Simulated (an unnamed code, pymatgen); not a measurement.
**An unknown phase: cell and symmetry from its lines**

Radiation: neutrons of λ = 1.1545 Å. One phase. It contains Tl, Ni and P. Its calculated density is 8.63 g/cm³.

Simulated with pymatgen: kinematic powder neutron diffraction, constant wavelength, bound coherent scattering lengths of natural elements, Lorentz factor 1/(sin² θ cos θ), nuclear scattering alone; no thermal factor. Listed are lines of intensity 2 or more between 1° and 70°.

```tsv
2θ (°)	d (Å)	I
14.437	4.5938	17.4
27.443	2.4336	35.4
27.691	2.4122	100.0
29.111	2.2969	10.3
33.479	2.0042	67.4
36.629	1.8370	11.6
37.747	1.7845	33.2
40.434	1.6704	12.7
43.817	1.5471	29.9
44.946	1.5101	18.7
48.073	1.4172	35.3
50.461	1.3542	6.6
50.741	1.3472	41.5
53.470	1.2832	15.8
56.244	1.2247	9.9
56.382	1.2219	56.5
56.642	1.2168	3.0
57.189	1.2061	12.6
60.348	1.1485	11.9
62.683	1.1098	28.4
64.575	1.0807	5.9
67.061	1.0450	15.2
67.420	1.0401	2.4
```

**Task.** Index the lines, give the cell and say what the absences tell of the space group.

The lines index on tetragonal axes, where 1/d² = (h² + k²)/a² + l²/c². Least squares over the listed lines gives 1/a² = 0.062237 and 1/c² = 0.011846 Å⁻².

```
2θ (°)  1/d² obs  hkl  1/d² calc
14.437   0.04738  002    0.04739
27.443   0.16885  103    0.16886
27.691   0.17186  112    0.17186
29.111   0.18955  004    0.18954
33.479   0.24895  200    0.24895
36.629   0.29633  202    0.29633
37.747   0.31403  114    0.31402
40.434   0.35839  105    0.35840
43.817   0.41781  213    0.41780
44.946   0.43849  204    0.43849
48.073   0.49790  220    0.49790
50.461   0.54528  222    0.54528
50.741   0.55095  116    0.55095
53.470   0.60735  215    0.60735
56.244   0.66675  303    0.66675
56.382   0.66975  312    0.66976
56.642   0.67543  206    0.67542
57.189   0.68743  224    0.68744
```

(The table shows the first 18 lines; the rest index alike.) Cell: a = 4.0084 Å, c = 9.1877 Å; volume 147.6 Å³.

All indices obey h+k+l=2n, so the lattice is body-centred (I). The space group sets no further condition on zones or rows. Absences alone leave I4, I-4, I4/m, I422, I4mm, I-4m2, I-42m and I4/mmm; intensities must choose among them.

The cell's mass is ρV/1.6605 = 767 u, which 2 × TlNi2P2 (383.72 u each) matches.

The pattern was computed from this structure, TlNi2P2, I4/mmm (no. 139):

| site | atom | x | y | z |
| --- | --- | --- | --- | --- |
| 2a | Tl | 0 | 0 | 0 |
| 4d | Ni | 1/2 | 0 | 1/4 |
| 4e | P | 1/2 | 1/2 | 0.1313 |

The structure is made up (other elements in a known structure type) and was relaxed with DFT (PBEsol) in that symmetry; it need not be stable.

Measured cost of the runs behind these results (TlNi2P2), all on 4 threads of Arm Neoverse N1, shared host:

| program | run | level | atoms | k-mesh | cutoff | wall time |
| --- | --- | --- | --- | --- | --- | --- |
| pymatgen | neutron powder pattern | – | – | – | – | 1.9 s |
| unnamed code | cell relaxation | PBEsol, spin-polarised | 5 | 10×10×10 | 420 eV | 2 min |

[Logs are printed without paths, hosts, clocks, repeated set-up lines and the standing remarks that a program may print on its own settings, such as how far it seeks lower states.]

[A formula made up here can match a known compound.]
